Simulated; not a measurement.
Records of electronic-structure calculations. Some values are withheld and marked by numbers in brackets.

```cif
data_sr
_symmetry_space_group_name_H-M 'P 1'
_symmetry_Int_Tables_number 1
_cell_length_a 6.0800
_cell_length_b 4.2992
_cell_length_c 30.8976
_cell_angle_alpha 90.000
_cell_angle_beta 90.000
_cell_angle_gamma 90.000
_cell_volume 807.64
loop_
_atom_site_label
_atom_site_type_symbol
_atom_site_fract_x
_atom_site_fract_y
_atom_site_fract_z
_atom_site_occupancy
Sr1 Sr 0.00000 0.00000 0.29128 1
Sr2 Sr 0.50000 0.50000 0.36086 1
Sr3 Sr 0.00000 0.00000 0.43043 1
Sr4 Sr 0.50000 0.50000 0.50000 1
Sr5 Sr 0.00000 0.00000 0.56957 1
Sr6 Sr 0.50000 0.50000 0.63914 1
Sr7 Sr 0.00000 0.00000 0.70872 1
_calc_subject 'How Sr(110) screens a field'
_calc_method 'plane-wave DFT, r2SCAN, built-in PAW (and 1 further level or step)'
_calc_program 'unnamed code'
_calc_settings_of_one_run 'cutoff 500 eV, 8×12×1 k-mesh, smearing width 0.1 eV, metal Sr, face 110, 7 layers'
_calc_cost '8 runs, 19 min in all on 4 threads of Arm Neoverse V1, shared host (the runs of this entry)'
_calc_notes 'The program’s warnings: xc potential rough in thin density. The atoms are held at bulk positions with the tabulated experimental lattice constant.'
_calc_work_function '2.61 eV'
_calc_image_plane_upper_face '[1]'
_calc_induced_electrons_on_the_upper_face_over_eps_0e '-1.01'
_calc_equivalent_conductor_thickness_p_eps_0ae '18.1 Å'
_calc_inner_field_over_outer_field '-0.00370'
```

Fill in the bracketed values.

[1] image plane, upper face (Sr(110)): 2.47 Å. The induced charge has its centre 2.47 Å outside the outermost atoms; this is the plane from which a capacitor's gap or an image potential counts.

[Logs are printed without paths, hosts, clocks, repeated set-up lines and the standing remarks that a program may print on its own settings, such as how far it seeks lower states.]

[Hosts, paths, dates, database ids (printed as entryN), source tags and the programs' standing remarks are cut or masked in the printed files.]

[Maps of the electrostatic potential energy from the program leave out the sawtooth potential of an applied field or a dipole correction, so their vacuum need not be flat; planar profiles and work functions include it.]
